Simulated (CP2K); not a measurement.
# NEXAFS of 2-methylpyridine from linear-response TDDFT

Where do the core excitations of 2-methylpyridine lie (C K edge), and which settings decide that?

Calculated with CP2K 2026.2; linear-response TDDFT with core-valence separation, all-electron GAPW.

This is a report of a sequence of runs, with most program output left out.

## Step 1: The structure

Bond lengths: C1–C2 1.499 Å, C2–C3 1.392 Å, C3–C4 1.392 Å, C4–C5 1.389 Å, C5–C6 1.384 Å, C2–N7 1.354 Å, C6–N7 1.351 Å, C1–H8 1.094 Å, C1–H9 1.094 Å, C1–H10 1.095 Å, C3–H11 1.085 Å, C4–H12 1.086 Å, C5–H13 1.084 Å, C6–H14 1.086 Å. Angles: C1–C2–C3 120.1°, C1–C2–N7 117.3°, C3–C2–N7 122.6°, C2–C1–H8 110.2°, C2–C1–H9 110.2°, C2–C1–H10 110.9°, H8–C1–H9 109.2°, H8–C1–H10 108.1°, H9–C1–H10 108.1°, C2–C3–C4 118.8°, C2–C3–H11 120.8°, C4–C3–H11 120.4°, C3–C4–C5 119.3°, C3–C4–H12 120.3°.

## Step 2: Relaxing the start structure

The start structure is a rough guess, built from the bonding pattern.

File run.inp:

```
&GLOBAL
  PROJECT mol
  RUN_TYPE GEO_OPT
  PRINT_LEVEL LOW
  PREFERRED_DIAG_LIBRARY SCALAPACK
&END GLOBAL
&MOTION
  &GEO_OPT
    OPTIMIZER BFGS
    MAX_ITER 60
    MAX_FORCE 6.0E-4
    MAX_DR 6.0E-3
    RMS_DR 3.0E-3
  &END GEO_OPT
&END MOTION
&FORCE_EVAL
  &DFT
    BASIS_SET_FILE_NAME BASIS_MOLOPT_UZH
    POTENTIAL_FILE_NAME POTENTIAL_UZH
    CHARGE 0
    &MGRID
      CUTOFF 320
      REL_CUTOFF 40
    &END MGRID
    &SCF
      EPS_SCF 1.0E-6
      MAX_SCF 60
    &END SCF
    &XC
      &XC_FUNCTIONAL PBE
      &END XC_FUNCTIONAL
    &END XC
  &END DFT
  &SUBSYS
    &CELL
      ABC 13 13 13
      PERIODIC XYZ
    &END CELL
    &TOPOLOGY
      &CENTER_COORDINATES
      &END CENTER_COORDINATES
    &END TOPOLOGY
    &COORD
      C     2.203000   -0.256700    0.146500
      C     0.709700   -0.173000    0.045200
      C     0.078800    1.068100    0.028700
      C    -1.309300    1.114400   -0.066100
      C    -2.026200   -0.073200   -0.141500
      C    -1.320500   -1.263800   -0.118700
      N     0.025500   -1.339400   -0.027400
      H     2.668600    0.249400   -0.704900
      H     2.545800    0.210700    1.074800
      H     2.536000   -1.299600    0.146800
      H     0.655500    1.985200    0.088500
      H    -1.826000    2.069600   -0.081000
      H    -3.107500   -0.072100   -0.216100
      H    -1.833400   -2.219500   -0.174900
    &END COORD
    &KIND C
      BASIS_SET TZV2P-MOLOPT-PBE-GTH-q4
      POTENTIAL GTH-PBE-q4
    &END KIND
    &KIND N
      BASIS_SET TZV2P-MOLOPT-PBE-GTH-q5
      POTENTIAL GTH-PBE-q5
    &END KIND
    &KIND H
      BASIS_SET TZV2P-MOLOPT-PBE-GTH-q1
      POTENTIAL GTH-PBE-q1
    &END KIND
  &END SUBSYS
&END FORCE_EVAL
```

Started as:

```
$ OMP_NUM_THREADS=2 cp2k.psmp -i run.inp -o run.out
```

Run time: 4.5 min. Hardware: 2 threads of Arm Neoverse V1, shared host; peak memory 1.2 GiB; 7.7 min of CPU time.

The optimisation converged. Bond lengths (Å): C1–C2 1.507, C2–C3 1.406, C2–N7 1.349, C3–C4 1.392, C4–C5 1.397, C5–C6 1.395, C6–N7 1.346, C–H 1.089 to 1.100.

## Step 3: C K edge, PBEh(45%), aug-cc-pVDZ

One atom of each bonding pattern is excited: C1 (bonded to C and 3 H), C2 (bonded to 2 C and N), C3 (bonded to 2 C and H), C4 (bonded to 2 C and H), C5 (bonded to 2 C and H) and C6 (bonded to C, N and H).

File run.inp:

```
&GLOBAL
  PROJECT mol
  RUN_TYPE ENERGY
  PRINT_LEVEL LOW
  PREFERRED_DIAG_LIBRARY SCALAPACK
&END GLOBAL
&FORCE_EVAL
  &DFT
    BASIS_SET_FILE_NAME EMSL_BASIS_SETS
    POTENTIAL_FILE_NAME POTENTIAL
    AUTO_BASIS RI_XAS MEDIUM
    CHARGE 0
    &MGRID
      CUTOFF 300
      REL_CUTOFF 50
      NGRIDS 5
    &END MGRID
    &QS
      METHOD GAPW
    &END QS
    &POISSON
      PERIODIC NONE
      PSOLVER WAVELET
    &END POISSON
    &SCF
      SCF_GUESS ATOMIC
      EPS_SCF 1.0E-07
      MAX_SCF 60
    &END SCF
    &XC
      &XC_FUNCTIONAL
        &HYB_GGA_XC_PBEH
          _BETA 0.45
        &END HYB_GGA_XC_PBEH
      &END XC_FUNCTIONAL
      &HF
        FRACTION 0.45
        &MEMORY
          MAX_MEMORY 6000
        &END MEMORY
      &END HF
    &END XC
    &XAS_TDP
      &DONOR_STATES
        DEFINE_EXCITED BY_INDEX
        ATOM_LIST 1 2 3 4 5 6
        STATE_TYPES 1s 1s 1s 1s 1s 1s
        N_SEARCH 7
        LOCALIZE
      &END DONOR_STATES
      TAMM_DANCOFF T
      N_EXCITED 30
      GRID C 150 200
      &KERNEL
        RI_REGION 3
        &XC_FUNCTIONAL
          &HYB_GGA_XC_PBEH
            _BETA 0.45
          &END HYB_GGA_XC_PBEH
        &END XC_FUNCTIONAL
        &EXACT_EXCHANGE
          FRACTION 0.45
        &END EXACT_EXCHANGE
      &END KERNEL
    &END XAS_TDP
    &LOCALIZE
    &END LOCALIZE
  &END DFT
  &SUBSYS
    &CELL
      ABC 14 14 14
      PERIODIC NONE
    &END CELL
    &TOPOLOGY
      &CENTER_COORDINATES
      &END CENTER_COORDINATES
    &END TOPOLOGY
    &COORD
      C     2.213053   -0.254719    0.156264
      C     0.712514   -0.167159    0.053177
      C     0.059954    1.077575    0.016700
      C    -1.327773    1.120560   -0.087318
      C    -2.034533   -0.083004   -0.149375
      C    -1.306834   -1.272505   -0.103319
      N     0.034542   -1.332008   -0.006217
      H     2.697779    0.258012   -0.687485
      H     2.577058    0.222479    1.077784
      H     2.523183   -1.304974    0.155994
      H     0.642279    1.997940    0.070202
      H    -1.850630    2.076837   -0.118793
      H    -3.120585   -0.102335   -0.231348
      H    -1.820007   -2.236700   -0.146267
    &END COORD
    &KIND C
      BASIS_SET aug-cc-pVDZ
      POTENTIAL ALL
    &END KIND
    &KIND N
      BASIS_SET aug-cc-pVDZ
      POTENTIAL ALL
    &END KIND
    &KIND H
      BASIS_SET aug-cc-pVDZ
      POTENTIAL ALL
    &END KIND
  &END SUBSYS
&END FORCE_EVAL
```

Elapsed: 2.4 min, on 2 threads; peak memory 2.8 GiB; 4.4 min of CPU time.

224 basis functions. The leading line of an atom is its first one with 35 % of the strongest within 2.5 eV of its lowest line over the strength cut. The first lines with a strength over 0.0015, states within 0.01 eV together:

```
                     atom  energy (eV)  states  strength, one atom
 C1 (bonded to C and 3 H)       283.57       1              0.0027
                                283.76       1              0.0067
                                284.69       1              0.0132
                                284.78       1              0.0164
                                284.93       1              0.0049
                                285.37       1              0.0049
                                286.02       1              0.0040
 C2 (bonded to 2 C and N)       281.94       1              0.0594
                                287.00       1              0.0038
                                287.69       1              0.0029
                                288.02       1              0.0041
                                288.53       2              0.0092
                                288.64       1              0.0027
                                288.91       1              0.0016
 C3 (bonded to 2 C and H)       281.37       1              0.0478
                                284.23       1              0.0108
                                285.33       1              0.0042
                                285.65       1              0.0031
                                285.87       1              0.0023
                                286.68       1              0.0046
                                286.95       1              0.0016
 C4 (bonded to 2 C and H)       281.20       1              0.0551
                                284.51       1              0.0115
                                285.73       1              0.0026
                                286.15       1              0.0029
                                286.56       1              0.0023
                                287.18       1              0.0043
                                287.35       1              0.0030
 C5 (bonded to 2 C and H)       281.50       1              0.0502
                                284.20       1              0.0109
                                285.23       1              0.0018
                                285.89       1              0.0023
                                285.99       1              0.0026
                                286.33       1              0.0040
                                286.81       1              0.0040
C6 (bonded to C, N and H)       281.67       1              0.0561
                                285.14       1              0.0107
                                285.97       1              0.0028
                                286.63       1              0.0030
                                287.59       1              0.0025
                                287.68       1              0.0041
                                287.86       1              0.0019
```

On this uncorrected scale the thresholds (GW2X ionisation energy less its shift, from the run below) lie at C1 285.7, C2 287.2, C3 286.2, C4 286.6, C5 286.2 and C6 286.9 eV; lines above them are discretised continuum.

Broadened with Gaussians of full width 0.5 eV, alike atoms added (oscillator strength per eV; rows of zeros left out):

```
E (eV)    sum     C1     C2     C3
280.75  0.012  0.000  0.000  0.001
281.00  0.092  0.000  0.000  0.020
281.25  0.241  0.000  0.001  0.077
281.50  0.296  0.000  0.014  0.073
281.75  0.243  0.000  0.076  0.017
282.00  0.146  0.000  0.107  0.001
282.25  0.040  0.000  0.037  0.000
282.50  0.004  0.000  0.003  0.000
282.75  0.002  0.000  0.000  0.001
283.00  0.003  0.002  0.000  0.001
283.25  0.004  0.004  0.000  0.000
283.50  0.012  0.011  0.000  0.000
283.75  0.022  0.016  0.000  0.002
284.00  0.035  0.008  0.001  0.011
284.25  0.056  0.005  0.000  0.020
284.50  0.069  0.031  0.000  0.009
284.75  0.078  0.061  0.000  0.001
285.00  0.060  0.037  0.000  0.003
285.25  0.046  0.015  0.000  0.009
285.50  0.034  0.010  0.000  0.011
285.75  0.035  0.007  0.000  0.010
286.00  0.045  0.014  0.001  0.006
286.25  0.056  0.026  0.002  0.004
286.50  0.063  0.027  0.003  0.009
286.75  0.076  0.034  0.005  0.014
287.00  0.095  0.052  0.009  0.011
287.25  0.073  0.029  0.006  0.016
287.50  0.061  0.011  0.005  0.019
287.75  0.066  0.009  0.009  0.011
288.00  0.082  0.020  0.011  0.008
288.25  0.097  0.038  0.014  0.007
288.50  0.095  0.031  0.025  0.006
288.75  0.069  0.009  0.022  0.009
```

## Step 4: GW2X correction, C K edge

Changed: GW2X switched on. The orbitals of the earlier run with this functional and basis are copied in, so most of the SCF is skipped.

Edit run.inp of step 3 so:

```diff
@@ -25,3 +25,3 @@
     &SCF
-      SCF_GUESS ATOMIC
+      SCF_GUESS RESTART
       EPS_SCF 1.0E-07
@@ -64,2 +64,4 @@
       &END KERNEL
+      &GW2X
+      &END GW2X
     &END XAS_TDP
```

Run time: 66 s. Hardware: 2 threads; peak memory 3 GiB.

The closing ENERGY line (-285.751 Ha) differs from the SCF total energy (-287.322 Ha); it is printed after the GW2X step and isn't used here.

Against PBEh(45%) in aug-cc-pVDZ, the leading lines move by +6.34 eV (C1, to 290.10), +5.49 eV (C2, to 287.43), +5.71 eV (C3, to 287.08), +5.88 eV (C4, to 287.08), +5.77 eV (C5, to 287.27) and +5.77 eV (C6, to 287.44).

```
atom  GW2X shift (eV)  core ionisation energy (eV)  leading line (eV)  term value (eV)
  C1             6.34                       292.06             290.10             1.96
  C2             5.49                       292.71             287.43             5.28
  C3             5.72                       291.91             287.08             4.83
  C4             5.87                       292.45             287.08             5.37
  C5             5.77                       291.96             287.27             4.69
  C6             5.77                       292.70             287.44             5.26
```

## Step 5: Another functional, C K edge

Changed: functional from PBEh(45%) to PBEh(60%).

Edit run.inp of step 3 so:

```diff
@@ -32,3 +32,3 @@
         &HYB_GGA_XC_PBEH
-          _BETA 0.45
+          _BETA 0.60
         &END HYB_GGA_XC_PBEH
@@ -36,3 +36,3 @@
       &HF
-        FRACTION 0.45
+        FRACTION 0.6
         &MEMORY
@@ -57,3 +57,3 @@
           &HYB_GGA_XC_PBEH
-            _BETA 0.45
+            _BETA 0.60
           &END HYB_GGA_XC_PBEH
@@ -61,3 +61,3 @@
         &EXACT_EXCHANGE
-          FRACTION 0.45
+          FRACTION 0.6
         &END EXACT_EXCHANGE
```

The job ended after 2.4 min (2 threads; peak memory 2.8 GiB).

Against PBEh(45%) in aug-cc-pVDZ, the leading lines move by +3.89 eV (C2, to 285.83), +4.11 eV (C3, to 285.48), +3.97 eV (C4, to 285.17), +4.08 eV (C5, to 285.58) and +3.94 eV (C6, to 285.61); the strength of C2's goes from 0.0594 to 0.0688. For C1 the rule picks another line of the list in the two runs, so no shift is given. The next line of C2 over the strength cut lies 5.76 eV higher, against 5.06.

## Step 6: Another basis, C K edge

Changed: basis from aug-cc-pVDZ to aug-pc-1.

Edit run.inp of step 3 so:

```diff
@@ -94,3 +94,3 @@
     &KIND C
-      BASIS_SET aug-cc-pVDZ
+      BASIS_SET aug-pc-1
       POTENTIAL ALL
@@ -98,3 +98,3 @@
     &KIND N
-      BASIS_SET aug-cc-pVDZ
+      BASIS_SET aug-pc-1
       POTENTIAL ALL
@@ -102,3 +102,3 @@
     &KIND H
-      BASIS_SET aug-cc-pVDZ
+      BASIS_SET aug-pc-1
       POTENTIAL ALL
```

The job ended after 2.7 min (2 threads; peak memory 2.8 GiB).

Against PBEh(45%) in aug-cc-pVDZ, the leading lines move by -0.24 eV (C1, to 283.52), -0.27 eV (C2, to 281.67), -0.24 eV (C3, to 281.13), -0.25 eV (C4, to 280.95), -0.26 eV (C5, to 281.24) and -0.25 eV (C6, to 281.42).

```
                     atom  energy (eV)  states  strength, one atom
 C1 (bonded to C and 3 H)       283.33       1              0.0028
                                283.52       1              0.0068
                                284.42       1              0.0122
                                284.50       1              0.0154
 C2 (bonded to 2 C and N)       281.67       1              0.0624
                                286.66       1              0.0034
                                287.33       1              0.0025
                                287.61       1              0.0034
 C3 (bonded to 2 C and H)       281.13       1              0.0498
                                283.98       1              0.0108
                                285.05       1              0.0040
                                285.29       1              0.0028
 C4 (bonded to 2 C and H)       280.95       1              0.0576
                                284.26       1              0.0116
                                285.44       1              0.0027
                                285.73       1              0.0025
 C5 (bonded to 2 C and H)       281.24       1              0.0526
                                283.94       1              0.0109
                                284.94       1              0.0018
                                285.42       1              0.0020
C6 (bonded to C, N and H)       281.42       1              0.0588
                                284.88       1              0.0109
                                285.69       1              0.0028
                                286.20       1              0.0024
```

## Step 7: A changed run, C K edge

In this try the input is made faulty on purpose, to show what that does.

Edit run.inp of step 3 so:

```diff
@@ -94,3 +94,3 @@
     &KIND C
-      BASIS_SET aug-cc-pVDZ
+      BASIS_SET 3-21G*
       POTENTIAL ALL
@@ -98,3 +98,3 @@
     &KIND N
-      BASIS_SET aug-cc-pVDZ
+      BASIS_SET 3-21G*
       POTENTIAL ALL
@@ -102,3 +102,3 @@
     &KIND H
-      BASIS_SET aug-cc-pVDZ
+      BASIS_SET 3-21G*
       POTENTIAL ALL
```

Elapsed: 48 s, on 2 threads; peak memory 1.5 GiB; 73 s of CPU time.

The input has a fault: the basis is far too small. Against PBEh(45%) in aug-cc-pVDZ, the leading lines move by -1.23 eV (C2, to 280.71), -1.32 eV (C3, to 280.05), -1.25 eV (C4, to 279.95), -1.36 eV (C5, to 280.14) and -1.27 eV (C6, to 280.40); the strength of C2's goes from 0.0594 to 0.0560. For C1 the rule picks another line of the list in the two runs, so no shift is given. The next line of C2 over the strength cut lies 6.32 eV higher, against 5.06.

```
                     atom  energy (eV)  states  strength, one atom
 C1 (bonded to C and 3 H)       284.39       1              0.0307
                                284.65       1              0.0341
                                284.79       1              0.0443
                                285.99       1              0.0059
 C2 (bonded to 2 C and N)       280.71       1              0.0560
                                287.03       1              0.0132
                                287.62       1              0.0047
                                287.80       1              0.0111
 C3 (bonded to 2 C and H)       280.05       1              0.0472
                                284.67       1              0.0279
                                286.68       1              0.0071
                                287.17       1              0.0045
 C4 (bonded to 2 C and H)       279.95       1              0.0526
                                284.85       1              0.0263
                                286.98       1              0.0070
                                287.65       1              0.0016
 C5 (bonded to 2 C and H)       280.14       1              0.0485
                                284.65       1              0.0263
                                286.56       1              0.0083
                                287.24       1              0.0040
C6 (bonded to C, N and H)       280.40       1              0.0531
                                285.71       1              0.0296
                                287.19       1              0.0071
                                287.54       1              0.0074
```

## Step 8: The C K edge level by level

```
           level  exact exchange (%)  C1 (eV)  C2 (eV)  C3 (eV)  C4 (eV)  C5 (eV)  C6 (eV)
       PBEh(45%)                  45  283.76*   281.94   281.37   281.20   281.50   281.67
       PBEh(60%)                  60  289.35*   285.83   285.48   285.17   285.58   285.61
PBEh(45%) + GW2X                  45  290.10*   287.43   287.08   287.08   287.27   287.44
```

Leading lines; a star marks one with a weaker line over the strength cut below it.

## Step 9: What came out

* C 1s ionisation energy, PBEh(45%) + GW2X: C1 292.06, C2 292.71, C3 291.91, C4 292.45, C5 291.96 and C6 292.70 eV
* C K edge, leading lines, PBEh(45%) + GW2X: C1 290.10 eV, C2 287.43 eV, C3 287.08 eV, C4 287.08 eV, C5 287.27 eV and C6 287.44 eV

At PBEh(45%) + GW2X the leading lines run from C3 (bonded to 2 C and H) to C1 (bonded to C and 3 H) over 3.02 eV. Lines are vertical, at one geometry, with no vibrational structure. GW2X ionisation energies and lines can be off by 1 to 2 eV either way, and a good line position may hide errors that cancel. These values hold no scalar relativity, about 0.1 eV for C 1s. Rydberg lines, and the discretised continuum above threshold, depend on the basis and the box.

[Logs are printed without paths, hosts, clocks, repeated set-up lines and the standing remarks that a program may print on its own settings, such as how far it seeks lower states.]

[Hosts, paths, dates, database ids (printed as entryN), source tags and the programs' standing remarks are cut or masked in the printed files.]
